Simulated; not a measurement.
# Effective band structure of Y2Al3Tl3 (Tl on 50 % of the Al sites, one arrangement), part 2 of 4

Wanted: the spectral function A(k,E) of Y2Al3Tl3 (Tl on 50 % of the Al sites, one arrangement) along the parent's path. Spin–orbit coupling is left out of the bands unless a step names it.

DFT, LDA, plane-wave PAW, default files, scalar-relativistic.

So far: The starting structure; Relaxation.

The structure was built from a prototype and need not be the compound's stable phase.

### Step 3. Effective bands

The supercell folds the bands of 4 small cells together. Projecting each state on the small cell's wave vectors undoes that and gives the initial-state part of what angle-resolved photoemission maps, without matrix elements.

Contents of input.yaml:

```yaml
crystal:
  lattice:
    - [4.46001528, -4.46001528, -4.46001528]
    - [-4.46001528, 4.46001528, -4.46001528]
    - [4.46001528, 4.46001528, 4.46001528]
  atoms:
    - { symbol: "Y", position: [0.4956309043, 0.4956309043, -0.0087381914] }
    - { symbol: "Y", position: [-0.0043690957, -0.0043690957, -0.0087381914] }
    - { symbol: "Y", position: [0.0030558287, 0.5030558287, 0.5061116573] }
    - { symbol: "Y", position: [0.5030558287, 0.0030558287, 0.5061116573] }
    - { symbol: Tl, position: [0.4981108809, 0.2410341212, 0.2391450021] }
    - { symbol: Tl, position: [-0.0018891191, 0.7410341212, 0.2391450021] }
    - { symbol: Al, position: [-0.0028878713, 0.2670809408, 0.7641930695] }
    - { symbol: Al, position: [0.4971121287, 0.7670809408, 0.7641930695] }
    - { symbol: Tl, position: [0.7562020354, 0.7562020354, 0.5124040709] }
    - { symbol: Tl, position: [0.2562020354, 0.2562020354, 0.5124040709] }
    - { symbol: Al, position: [0.24177316, 0.74177316, -0.01645368] }
    - { symbol: Al, position: [0.74177316, 0.24177316, -0.01645368] }
    - { symbol: Tl, position: [0.2410341212, 0.4981108809, 0.2391450021] }
    - { symbol: Tl, position: [0.7410341212, -0.0018891191, 0.2391450021] }
    - { symbol: Al, position: [0.7670809408, 0.4971121287, 0.7641930695] }
    - { symbol: Al, position: [0.2670809408, -0.0028878713, 0.7641930695] }
kpoints:
  mp_grid: { grid: [6, 6, 6] }
scf:
  occupations: { method: fermi_dirac, width: 0.05 }
  n_extra_bands: 18
hamiltonian:
  xc: lda
  pseudopotentials: { kind: paw }
output:
  forces: true
  stress: true
  efg: { contact_densities: true }
  dos:
    projected: true
    de: 0.05
    e_range: [-30, 12]
    method: { smearing: { sigma: 0.1, scheme: gaussian } }
  eigenstates:
    kpoints:
      - [0.0, 0.0, 0.0]
      - [-0.08333333, 0.08333333, 0.08333333]
      - [-0.16666667, 0.16666667, 0.16666667]
      - [-0.25, 0.25, 0.25]
      - [-0.33333333, 0.33333333, 0.33333333]
      - [-0.41666667, 0.41666667, 0.41666667]
      # [... 32 more points ...]
      - [-0.16666667, -0.16666667, 0.16666667]
      - [-0.08333333, -0.08333333, 0.08333333]
    e_range: [-9.0, 4.0]
    unfold: { supercell_matrix: [[1, -1, -1], [-1, 1, -1], [1, 1, 1]] }
  write_density: true
  write_potential: true
  elf: true
  volumetric_format: npy
```

On the command line:

```bash
dft run input.yaml --threads 4 --pin off --max-ram 12288MiB --backend cpu --events-out ev --progress --plain --runs-dir out
```

Numbers of over 12 decimals in the logs are rounded to 6 here.

Log:

```text
[...]
Y, Tl: output.efg is read without spin–orbit coupling, which moves field gradients at and beside such atoms by some per cent and up to a factor of two; PAW files take it under magnetization.noncollinear and magnetization.spin_orbit
[...]
Crystal: 16 atoms, lattice volume = 354.870 Å³
Basis set: ecut = 420 eV, 6963 PW (Γ)
Bands: 88, of which v1, the nominal top of the filled ones, is band 70 counted from 1 (69 counted from 0)
Symmetry: 8 space group operations
[...]
k-points: 46 of 216 (time reversal used)
[...]
SCF iter   1: F=—  HF=-84944.642385 eV  |F-HF|=—  |Δ(HF+E_count)|=         —  Δρ=5.48e-3  dr2=1.96e-1  ethr=1.77e-3  ⟨swp⟩=6.3  Hψ=15331  notcnv=0  defer=49
[...]
SCF iter   7: F=-84944.595818 eV  HF=-84944.595818 eV  |F-HF|=2.07e-8  |Δ(HF+E_count)|=   4.10e-8  Δρ=2.33e-6  dr2=3.76e-8  ethr=7.14e-11  ⟨swp⟩=13.8  Hψ=26767  notcnv=0
SCF 1 converged in 7 iterations: F = -84944.595818 eV  dr2 = 3.76e-8
[...]
NSCF: frozen V_eff on 40 k-points
SCF converged after 7 iterations
Free energy (F): -84944.595818 eV
[...]
Internal energy: -84944.541394 eV  (E = F + TS)
E sigma→0 (E₀):  -84944.568606 eV
Entropy (-TS):   -0.054423 eV (-3.401 meV/atom)
Fermi energy:    10.796854 eV
[...]
--- Forces (eV/Å), atoms counted from 1 ---
  atom   1  Y     -0.01048905    -0.01048905     0.00000000
  atom   2  Y     -0.01048905    -0.01048905     0.00000000
  atom   3  Y     -0.00319460    -0.00319460    -0.00000000
  atom   4  Y     -0.00319460    -0.00319460    -0.00000000
  atom   5  Tl    -0.00168327     0.00471549    -0.00000000
  atom   6  Tl    -0.00168327     0.00471549    -0.00000000
  atom   7  Al    -0.00318920     0.00976407     0.00000000
  atom   8  Al    -0.00318920     0.00976407     0.00000000
  atom   9  Tl     0.00331032     0.00331032     0.00000000
  atom  10  Tl     0.00331032     0.00331032     0.00000000
  atom  11  Al     0.00077916     0.00077916     0.00000000
  atom  12  Al     0.00077916     0.00077916     0.00000000
  atom  13  Tl     0.00471549    -0.00168327    -0.00000000
  atom  14  Tl     0.00471549    -0.00168327    -0.00000000
  atom  15  Al     0.00976407    -0.00318920     0.00000000
  atom  16  Al     0.00976407    -0.00318920    -0.00000000
  max |Σ_I F_I| component: 2.58e-5 eV/Å
--- Stress (GPa, compression-positive) ---
       -1.457555      -0.039149       0.000000
       -0.039149      -1.457555       0.000000
        0.000000       0.000000      -2.690679
  P = ⅓ Tr σ = -1.8686 GPa (-18.686 kbar)
--- PAW observables at the nuclei: V_zz in 10²¹ V/m², potentials from the cell's mean, atoms counted from 1 ---
  atom   1  Y  V_zz =    -0.723703   η = 0.4252   by run symmetry: allowed
            electrostatic potential = -5718.622276 V   contact ρ = 441921.507963 e/Å³
  atom   2  Y  V_zz =    -0.723703   η = 0.4252   by run symmetry: allowed
            electrostatic potential = -5718.622276 V   contact ρ = 441921.507963 e/Å³
  atom   3  Y  V_zz =    -0.665338   η = 0.3906   by run symmetry: allowed
            electrostatic potential = -5718.640701 V   contact ρ = 441921.539434 e/Å³
  atom   4  Y  V_zz =    -0.665338   η = 0.3906   by run symmetry: allowed
            electrostatic potential = -5718.640701 V   contact ρ = 441921.539434 e/Å³
  atom   5  Tl V_zz =   +24.959511   η = 0.0373   by run symmetry: allowed
            electrostatic potential = -17134.477310 V   contact ρ = 15225066.565669 e/Å³
  atom   6  Tl V_zz =   +24.959511   η = 0.0373   by run symmetry: allowed
            electrostatic potential = -17134.477310 V   contact ρ = 15225066.565669 e/Å³
  atom   7  Al V_zz =    +2.556248   η = 0.0321   by run symmetry: allowed
            electrostatic potential = -1234.495821 V   contact ρ = 9988.733338 e/Å³
  atom   8  Al V_zz =    +2.556248   η = 0.0321   by run symmetry: allowed
            electrostatic potential = -1234.495821 V   contact ρ = 9988.733338 e/Å³
  atom   9  Tl V_zz =   +27.220687   η = 0.1028   by run symmetry: allowed
            electrostatic potential = -17134.495888 V   contact ρ = 15225091.237393 e/Å³
  atom  10  Tl V_zz =   +27.220687   η = 0.1028   by run symmetry: allowed
            electrostatic potential = -17134.495888 V   contact ρ = 15225091.237393 e/Å³
  atom  11  Al V_zz =    +2.082183   η = 0.0727   by run symmetry: allowed
            electrostatic potential = -1234.527626 V   contact ρ = 9988.301998 e/Å³
  atom  12  Al V_zz =    +2.082183   η = 0.0727   by run symmetry: allowed
            electrostatic potential = -1234.527626 V   contact ρ = 9988.301998 e/Å³
  atom  13  Tl V_zz =   +24.959511   η = 0.0373   by run symmetry: allowed
            electrostatic potential = -17134.477310 V   contact ρ = 15225066.565669 e/Å³
  atom  14  Tl V_zz =   +24.959511   η = 0.0373   by run symmetry: allowed
            electrostatic potential = -17134.477310 V   contact ρ = 15225066.565669 e/Å³
  atom  15  Al V_zz =    +2.556248   η = 0.0321   by run symmetry: allowed
            electrostatic potential = -1234.495821 V   contact ρ = 9988.733338 e/Å³
  atom  16  Al V_zz =    +2.556248   η = 0.0321   by run symmetry: allowed
            electrostatic potential = -1234.495821 V   contact ρ = 9988.733338 e/Å³
--- Band table (eV; the first three rows and the last of 46) ---
  k-point 0: bands = [... 66 lower, 10.3730, 10.3958, 10.4008, 10.6531, 11.5526, 11.6055, 12.3356, 12.4692, ... 14 higher]
  k-point 1: bands = [... 66 lower, 10.2210, 10.2551, 10.2845, 10.4486, 11.1038, 11.5438, 11.6173, 12.3121, ... 14 higher]
  k-point 2: bands = [... 66 lower, 9.8556, 9.8821, 10.7032, 10.8077, 10.8513, 11.0808, 11.3012, 11.3958, ... 14 higher]
  k-point 45: bands = [... 66 lower, 9.4268, 9.5645, 9.7041, 9.7237, 9.8934, 11.8476, 12.1031, 12.2057, ... 14 higher]
```

The job ended after 71 s (4 threads of Arm Neoverse V2, shared host; peak memory 1.9 GiB; 4.7 min of CPU time).

The column dr2 measures how far the density is from self-consistency, as an energy; F and HF (Harris–Foulkes) agree once it is small.

Numbers from this step:

| Quantity | Value |
| --- | --- |
| pressure | -1.869 GPa |
| zero of energy | Fermi level |
| share of occupied states in no projected shell | 0.0024 of the occupied states in the window |
| DOS at the Fermi level | 6.636 states/eV/cell |

A(k,E), total over k along the path and E. Zero: Fermi level.

Ten even steps from '_' (0.01 eV⁻¹) to '@' (4.27 eV⁻¹), each cell a mean:
```
==--..::====**##++----==--==----==--......::++==--::____::++
++##++++**==--::--++--..==++--..==__......__..++##==__....::
::--==++==..::--::....::--::==----__________..------..____..
__..--::--====--::..::--..__..==::____________..::..______..
____::..__==::____::..--______..____________......________..
____::..__::--------==::..____++....__________....______..::
__::__::::..::====--::....__==::--__________....::______==++
==----==**==..____..==--====--__----..____....--++--__::++__
**====++==--..____..::--++**..____==--....::==++==--::++..__
____..........______________::..____**@@@@**++....**##::____
--::..__......____::____..--..::..__......--..__....----____
::..______........______------..::----..::..__..____::::::__
__..________..::::..__--::__--==....__::..__....__....__::--
____________________::::______..::..________..______________
__________________________________..::..::::______..::..____
____..______....__::::________..::::--**++::..____--++..____
____..________==++==..____________..--..::::______..::++++++
______..____....__________________________..::______________
______..::::......__________________..____....::::..__::--::
________......::....______________..________::__..__________
________..::..____....__________..____________::..__________
______..::__________..__________________________::..________
```
Columns: k along the path (Å⁻¹) from 0 to 5.33 (not evenly spaced); rows upwards: E (eV) from -8.7 to 2.68.

Peaks of A(k,E) at the labelled points: for each region the eleven nearest the zero at most, each over 6 % of that point's highest, and the highest may be left out; weight and spread sum the levels within three half widths or 0.3 eV, so near peaks share levels. Peaks of the spectral function, the first 40 of 41 rows:

| point | weight on | E (eV) | A (1/eV) | weight near the peak | rms spread of levels (eV) |
| --- | --- | --- | --- | --- | --- |
| Γ | total | -5.96 | 0.514 | 0.235 | 0.079 |
| Γ | total | -5.84 | 0.493 | 0.235 | 0.079 |
| Γ | total | -3 | 3.981 | 1.722 | 0.063 |
| Γ | total | -2.94 | 3.996 | 1.722 | 0.063 |
| Γ | total | -1.48 | 7.562 | 2.858 | 0.052 |
| Γ | total | -0.44 | 0.537 | 0.137 | 0.008 |
| Γ | total | 0.8 | 0.791 | 0.221 | 0 |
| Γ | total | 1.54 | 1.663 | 1.072 | 0.145 |
| Γ | total | 1.84 | 2.632 | 1.589 | 0.145 |
| Γ | total | 2.12 | 3.429 | 1.589 | 0.145 |
| Γ | total | 2.42 | 2.523 | 1.742 | 0.174 |
| X | total | -7.06 | 2.143 | 1 | 0.075 |
| X | total | -2.22 | 1.805 | 0.5 | 0 |
| X | total | -1.78 | 2.252 | 1 | 0.12 |
| X | total | -1.42 | 4.383 | 2 | 0.114 |
| X | total | -1.24 | 3.228 | 2 | 0.137 |
| X | total | -0.92 | 2.313 | 1 | 0.095 |
| X | total | 1.06 | 1.93 | 0.5 | 0 |
| X | total | 1.44 | 3.438 | 1 | 0.028 |
| X | total | 1.9 | 4.14 | 2 | 0.134 |
| X | total | 2.24 | 4.058 | 1.5 | 0.067 |
| M | total | -5.96 | 3.699 | 1.765 | 0.079 |
| M | total | -5.84 | 3.71 | 1.765 | 0.079 |
| M | total | -3.8 | 3.127 | 0.97 | 0 |
| M | total | -3 | 0.715 | 0.278 | 0.063 |
| M | total | -1.5 | 0.426 | 0.142 | 0.055 |
| M | total | -0.44 | 5.897 | 1.863 | 0.008 |
| M | total | 0.8 | 2.571 | 0.779 | 0 |
| M | total | 1.54 | 2.115 | 0.928 | 0.144 |
| M | total | 1.84 | 1.444 | 0.411 | 0.111 |
| M | total | 2.6 | 4.049 | 2.128 | 0.109 |
| M | total | 2.7 | 4.135 | 2.128 | 0.109 |
| R | total | -5.6 | 2.996 | 0.854 | 0 |
| R | total | -5.16 | 5.278 | 1.663 | 0.018 |
| R | total | -3.76 | 3.088 | 0.947 | 0 |
| R | total | -2.3 | 9.226 | 2.903 | 0.007 |
| R | total | -1.4 | 0.676 | 0.227 | 0.101 |
| R | total | 1.3 | 1.136 | 0.41 | 0.107 |
| R | total | 1.96 | 0.815 | 0.225 | 0.019 |
| R | total | 2.4 | 0.674 | 0.127 | 0 |

The DOS has structure finer than the step of the table below, so its rows give means over 1 eV, whole bins alone (the curve runs from -24.4 to 2.42 eV). Peaks (eV: height): total -22.5: 114, -11.6: 87.6; Tl 5d -11.6: 86.1; Al 3p -1.6: 4.32, 0.5: 2.34, 1.0: 2.46, 2.3: 2.50; Tl 6p -1.5: 4.10, 0.5: 2.07, 1.0: 2.26, 2.3: 2.07; Y 4d -1.5: 4.01, 0.5: 2.96, 1.1: 3.45.

* holds the states left over by the projection beside any projected weight of its own. Table of DOS by E, zero at the Fermi level; means over each step; 7 of 10 lines; values in states/eV/cell:

| E (eV) | total | Tl 5d | Al 3p | Tl 6p | Y 4d | Tl 6s | Al 3s |
| --- | --- | --- | --- | --- | --- | --- | --- |
| -23 | 11.9 | 0.0157 | 0.123 | 0.155 | 0.00417 | 0.0211 | 0.0178 |
| -22 | 12.1 | 0.0148 | 0.128 | 0.135 | 0.00409 | 0.0148 | 0.0164 |
| -21 | 0 | 0 | 0 | 0 | 0 | 0 | 0 |
| -20 | 0 | 0 | 0 | 0 | 0 | 0 | 0 |
| -19 | 0 | 0 | 0 | 0 | 0 | 0 | 0 |
| -18 | 0 | 0 | 0 | 0 | 0 | 0 | 0 |
| -17 | 0 | 0 | 0 | 0 | 0 | 0 | 0 |
| -16 | 0 | 0 | 0 | 0 | 0 | 0 | 0 |
| -15 | 0 | 0 | 0 | 0 | 0 | 0 | 0 |
| -14 | 0 | 0 | 0 | 0 | 0 | 0 | 0 |
| -13 | 0 | 0 | 0 | 0 | 0 | 0 | 0 |
| -12 | 40.4 | 39.5 | 0.151 | 0.145 | 0.244 | 0.125 | 0.0711 |
| -11 | 19.6 | 19.3 | 0.0660 | 0.0674 | 0.0676 | 0.0462 | 0.0205 |
| -10 | 0.625 | 0.00897 | 0.0451 | 0.0453 | 0.00311 | 0.269 | 0.0945 |
| -9 | 2.36 | 0.0417 | 0.337 | 0.351 | 0.0552 | 1.02 | 0.238 |
| -8 | 3.14 | 0.0551 | 0.494 | 0.626 | 0.199 | 1.19 | 0.405 |
| -7 | 3.09 | 0.0573 | 0.505 | 0.587 | 0.285 | 1.16 | 0.307 |
| -6 | 4.96 | 0.112 | 0.767 | 0.805 | 0.510 | 1.72 | 0.823 |
| -5 | 3.99 | 0.0855 | 0.738 | 0.544 | 0.608 | 0.760 | 1.12 |
| -4 | 4.13 | 0.0635 | 0.705 | 0.878 | 0.776 | 0.416 | 1.16 |
| -3 | 4.84 | 0.0540 | 1.38 | 1.32 | 0.860 | 0.349 | 0.619 |
| -2 | 8.41 | 0.0772 | 3.03 | 2.62 | 1.81 | 0.262 | 0.331 |
| -1 | 9.06 | 0.0992 | 2.48 | 2.42 | 3.36 | 0.241 | 0.271 |
| 0 | 6.77 | 0.0653 | 1.62 | 1.46 | 2.33 | 0.488 | 0.566 |
| 1 | 7.33 | 0.0605 | 1.67 | 1.57 | 2.49 | 0.511 | 0.634 |

This run's widths, added to any smearing of the DOS itself: Gaussian 0.45 eV, Lorentzian 0.2 eV plus 0.03 an eV of depth. Intensity against binding energy, zero at the Fermi level; values in % of the maximum within 13 eV:

| binding energy (eV) | 21.2 eV | 40.8 eV | 400 eV | 1486.7 eV | 5414.7 eV |
| --- | --- | --- | --- | --- | --- |
| -1 | 2.44 | 0.113 | 0.341 | 0.137 | 0.128 |
| 0 | 39.8 | 0.593 | 3.92 | 0.844 | 0.680 |
| 1 | 95.5 | 1.33 | 8.93 | 1.81 | 1.40 |
| 2 | 58.3 | 1.02 | 6.15 | 1.45 | 1.39 |
| 3 | 31.4 | 0.708 | 3.96 | 1.11 | 1.14 |
| 4 | 27.1 | 0.741 | 4.03 | 1.21 | 1.19 |
| 5 | 20.1 | 0.758 | 3.56 | 1.24 | 1.33 |
| 6 | 19.4 | 0.905 | 3.80 | 1.60 | 2.02 |
| 7 | 12.4 | 0.893 | 2.72 | 1.38 | 1.74 |
| 8 | 10.1 | 1.23 | 2.93 | 1.72 | 2.10 |
| 9 | 4.96 | 2.02 | 3.14 | 2.40 | 2.72 |
| 10 | 1.47 | 5.13 | 5.57 | 5.28 | 5.39 |
| 11 | - | 41.1 | 41.2 | 41.1 | 41.1 |
| 12 | - | 69.7 | 69.8 | 69.7 | 69.7 |
| 13 | - | 7.41 | 7.55 | 7.46 | 7.45 |
| 14 | - | 2.29 | 2.46 | 2.34 | 2.33 |
| 15 | - | 1.13 | 1.33 | 1.19 | 1.18 |
| 16 | - | 0.684 | 0.948 | 0.771 | 0.750 |
| 17 | - | 0.476 | 0.838 | 0.595 | 0.565 |
| 18 | - | 0.374 | 0.907 | 0.551 | 0.505 |
| 19 | - | 0.341 | 1.21 | 0.631 | 0.555 |
| 20 | - | 0.398 | 2.09 | 0.962 | 0.812 |
| 21 | - | 0.744 | 5.36 | 2.28 | 1.87 |
| 22 | - | 3.59 | 30.2 | 12.5 | 10.1 |
| 23 | - | 3.53 | 29.8 | 12.3 | 9.93 |
| 24 | - | 0.679 | 5.25 | 2.21 | 1.80 |

Maxima picked by a test of local sharpness, so broad peaks and shoulders can be missing; peaks within 0.45 eV of a curve's cut are left out. Valence peaks, by row:

| photon energy (eV) | binding energy (eV) | height (% of the maximum within 13 eV) | main shell | its share (%) |
| --- | --- | --- | --- | --- |
| 21.2 | 5.45 | 24.93 | Y 4d | 74.73 |
| 21.2 | 1.25 | 100 | Y 4d | 87.72 |
| 40.8 | 22.5 | 6.32 | Y 4p | 97.3 |
| 40.8 | 11.6 | 100 | Tl 5d | 99.91 |
| 400 | 22.5 | 53.81 | Y 4p | 99.46 |
| 400 | 11.6 | 100 | Tl 5d | 99.11 |
| 400 | 5.5 | 4.579 | Y 4d | 32.29 |
| 400 | 1.25 | 9.419 | Y 4d | 74.64 |
| 1487 | 22.5 | 22.16 | Y 4p | 99.12 |
| 1487 | 11.6 | 100 | Tl 5d | 99.79 |
| 5415 | 22.5 | 17.91 | Y 4p | 98.77 |
| 5415 | 11.6 | 100 | Tl 5d | 99.79 |

The intensity has structure finer than the step of the table below, so its rows give means over 1 eV, whole bins alone (the curve runs from -24.4 to 1.43 eV). Peaks (eV: height): Y L-beta2 -1.2: 100.0; Al K-beta -1.6: 99.9; Al K-beta, E along x -1.6: 101; Al K-beta, E along y -1.6: 101; Al K-beta, E along z -1.7: 99.4.

Shapes are the site's partial DOS without matrix elements, which overweights lines from ligand s bands. Table of intensity by emission energy less the core level's binding energy, zero at the Fermi level; means over each step; values in % of the unpolarised maximum:

| emission energy less the core level's binding energy (eV) | Y L-beta2 | Al K-beta | Al K-beta, E along x | Al K-beta, E along y | Al K-beta, E along z | Al L2,3 |
| --- | --- | --- | --- | --- | --- | --- |
| -23 | 0.444 | 3.01 | 2.98 | 2.98 | 3.07 | 1.10 |
| -22 | 0.485 | 3.05 | 3.04 | 3.04 | 3.07 | 1.10 |
| -21 | 0.482 | 0.821 | 0.818 | 0.818 | 0.827 | 0.201 |
| -20 | 0.518 | 0.390 | 0.387 | 0.387 | 0.394 | 0.110 |
| -19 | 0.586 | 0.289 | 0.287 | 0.287 | 0.293 | 0.0959 |
| -18 | 0.681 | 0.269 | 0.267 | 0.267 | 0.273 | 0.101 |
| -17 | 0.813 | 0.284 | 0.282 | 0.282 | 0.288 | 0.116 |
| -16 | 1.01 | 0.327 | 0.324 | 0.324 | 0.331 | 0.143 |
| -15 | 1.31 | 0.408 | 0.404 | 0.404 | 0.413 | 0.189 |
| -14 | 1.90 | 0.575 | 0.570 | 0.570 | 0.583 | 0.282 |
| -13 | 3.37 | 1.14 | 1.13 | 1.13 | 1.17 | 0.654 |
| -12 | 6.22 | 3.97 | 3.96 | 3.96 | 3.98 | 4.60 |
| -11 | 6.11 | 3.63 | 3.68 | 3.68 | 3.52 | 3.11 |
| -10 | 5.32 | 4.33 | 4.57 | 4.57 | 3.86 | 8.29 |
| -9 | 7.54 | 11.0 | 11.0 | 11.0 | 11.0 | 19.0 |
| -8 | 12.1 | 16.1 | 14.7 | 14.7 | 18.9 | 29.9 |
| -7 | 17.4 | 18.3 | 17.4 | 17.4 | 20.1 | 27.7 |
| -6 | 24.8 | 25.0 | 27.2 | 27.2 | 20.6 | 64.1 |
| -5 | 31.3 | 25.4 | 23.5 | 23.5 | 29.2 | 84.7 |
| -4 | 39.0 | 28.0 | 27.0 | 27.0 | 30.1 | 87.2 |
| -3 | 51.9 | 49.0 | 48.5 | 48.5 | 50.0 | 50.7 |
| -2 | 79.2 | 88.1 | 87.7 | 87.7 | 88.8 | 27.7 |
| -1 | 96.0 | 78.0 | 79.8 | 79.8 | 74.1 | 23.1 |
| 0 | 60.6 | 31.1 | 31.0 | 31.0 | 29.9 | 18.1 |

Window up to 2.4 eV. Shell moments, by row:

| element | shell | occupied states an atom | centre of occupied part (eV) | rms width of occupied part (eV) | centre up to the window's top (eV) | rms width up to the window's top (eV) |
| --- | --- | --- | --- | --- | --- | --- |
| Y | 5s | 0.3689 | -6.339 | 3.3 | -3.769 | 4.663 |
| Y | 4p | 5.834 | -22.5 | 0.07697 | -22.5 | 0.07697 |
| Y | 5p* | 0.2092 | -4.274 | 3.343 | -1.218 | 3.77 |
| Y | 4d | 2.517 | -2.672 | 2.648 | -0.6801 | 2.907 |
| Tl | 6s | 1.301 | -6.421 | 2.677 | -5.238 | 3.727 |
| Tl | 6p | 1.903 | -3.903 | 4.025 | -2.553 | 4.161 |
| Tl | 5d | 9.93 | -11.55 | 0.8852 | -11.51 | 1.105 |
| Al | 3s | 0.9553 | -4.952 | 2.723 | -3.572 | 3.543 |
| Al | 3p | 1.958 | -3.667 | 3.817 | -2.316 | 3.954 |

Shapes are the site's partial DOS without matrix elements, which overweights lines from ligand s bands. Emission peaks, by row:

| line | energy (eV) | height (%) |
| --- | --- | --- |
| Y L-beta2 | -11.6 | 7.029 |
| Y L-beta2 | -1.15 | 100 |
| Al K-beta | -11.6 | 5.306 |
| Al K-beta | -5.5 | 28.87 |
| Al K-beta | -1.6 | 100 |
| Al K-beta, E along x | -11.6 | 5.365 |
| Al K-beta, E along x | -5.6 | 30.54 |
| Al K-beta, E along x | -1.55 | 100.7 |
| Al K-beta, E along y | -11.6 | 5.365 |
| Al K-beta, E along y | -5.6 | 30.54 |
| Al K-beta, E along y | -1.55 | 100.7 |
| Al K-beta, E along z | -11.65 | 5.195 |
| Al K-beta, E along z | -7.25 | 21.51 |
| Al K-beta, E along z | -4.95 | 30.05 |
| Al K-beta, E along z | -1.7 | 99.42 |
| Al L2,3 | -11.7 | 6.673 |
| Al L2,3 | -8 | 32.57 |
| Al L2,3 | -5.35 | 99.23 |
| Al L2,3 | -4 | 100 |
| Al L2,3 | -0.3 | 32.63 |

[end of part 2 of 4]

[Logs are printed without paths, hosts, clocks, repeated set-up lines and the standing remarks that a program may print on its own settings, such as how far it seeks lower states.]

[Hosts, paths, dates, database ids (printed as entryN), source tags and the programs' standing remarks are cut or masked in the printed files.]

[Maps of the electrostatic potential energy from the program leave out the sawtooth potential of an applied field or a dipole correction, so their vacuum need not be flat; work functions include it.]
